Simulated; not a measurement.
## B on Pt(111): change of the work function

Aim: the work function of Pt(111) at several coverages of B (fcc site), and the dipole that each adsorbate carries.

Method: plane-wave DFT, PBE, built-in PAW.

### 1. Starting point

The cell holds 4 atoms: 4 Pt. Its edges and angles: a = 2.772 Å, b = 2.772 Å, c = 24.790 Å, α = 90.0°, β = 90.0°, γ = 60.0°. Vacuum lies along c.

### 2. The clean slab

The bare slab comes first, as the zero from which every change is counted. The two lowest layers are held at bulk places and the upper ones relax. The dipole correction removes the false field that a one-sided slab makes across the periodic vacuum, so each face gets a flat vacuum level of its own.

Contents of input.yaml:

```yaml
crystal:
  lattice:
    - [2.7718585823, 0.0, 0.0]
    - [1.3859292911, 2.4004999479, 0.0]
    - [0.0, 0.0, 24.7896391657]
  atoms:
    - { symbol: Pt, position: [0.0, 0.0, 0.3630549013] }
    - { symbol: Pt, position: [0.3333333333, 0.3333333333, 0.4543516338] }
    - { symbol: Pt, position: [0.6666666667, 0.6666666667, 0.5456483662] }
    - { symbol: Pt, position: [0.0, 0.0, 0.6369450987] }
kpoints:
  mp_grid: { grid: [12, 12, 1] }
hamiltonian:
  xc: pbe
scf:
  occupations: { method: fermi_dirac, width: 0.1 }
  convergence: { dr2_threshold: 1.0e-08 }
efield:
  axis: 3
  dipole_correction: true
  ramp_position: 0.97
  ramp_width: 0.06
relax:
  f_tol: 0.02
  max_steps: 60
  constraints: [{ sites: [0, 1] }]
output:
  write_potential: true
  write_density: true
  volumetric_format: npy
```

Started as:

```console
> dft run input.yaml --threads 4 --pin off --max-ram 16384MiB --backend cpu --events-out ev --progress --plain --runs-dir out
```

Planned after this: the covered slab, k-mesh 4×4×1, coverage 0.111 ML; the covered slab, k-mesh 6×6×1, coverage 0.25 ML; the covered slab, k-mesh 6×6×1, coverage 0.5 ML; adsorbate added, k-mesh 12×12×1, coverage 1 ML; work function against coverage.

**Question.** What will these runs give for the dipole per adsorbate at 0.11 ML, positive end outwards?

At the lowest coverage B changes the work function of Pt(111) by under 0.15 eV, within the error of so thin a slab; the largest change, -1.04 eV, comes at higher coverage. The slab has 4 layers, at the tabulated experimental lattice constant, one starting site was run, and quantum-size effects of a slab this thin can reach one or two tenths of an eV.

- work function of the clean face: 5.70 eV
- work function at 0.11 ML: 5.60 eV
- work function at 0.25 ML: 5.48 eV
- work function at 0.5 ML: 5.00 eV
- work function at 1 ML: 4.66 eV
- dipole per adsorbate at 0.11 ML, positive end outwards: 0.15 D

Measured cost of this study's runs, whether or not they are used above (PBE, cutoff 420 eV), all on 4 threads of Arm Neoverse V1, shared host:

| run | formula | atoms | k-mesh | wall time |
| --- | --- | --- | --- | --- |
| relaxation of atoms | Pt | 4 | 12×12×1 | 17 s |
| relaxation of atoms | BPt36 | 37 | 4×4×1 | 15 min |
| relaxation of atoms and DOS | BPt16 | 17 | 6×6×1 | 2.8 min |
| relaxation of atoms and DOS | BPt8 | 18 | 6×6×1 | 7.3 min |
| relaxation of atoms | BPt4 | 5 | 12×12×1 | 19 s |

[Logs are printed without paths, hosts, clocks, repeated set-up lines and the standing remarks that a program may print on its own settings, such as how far it seeks lower states.]

[Hosts, paths, dates, database ids (printed as entryN), source tags and the programs' standing remarks are cut or masked in the printed files.]

[Maps of the electrostatic potential energy from the program leave out the sawtooth potential of an applied field or a dipole correction, so their vacuum need not be flat; planar profiles and work functions include it.]
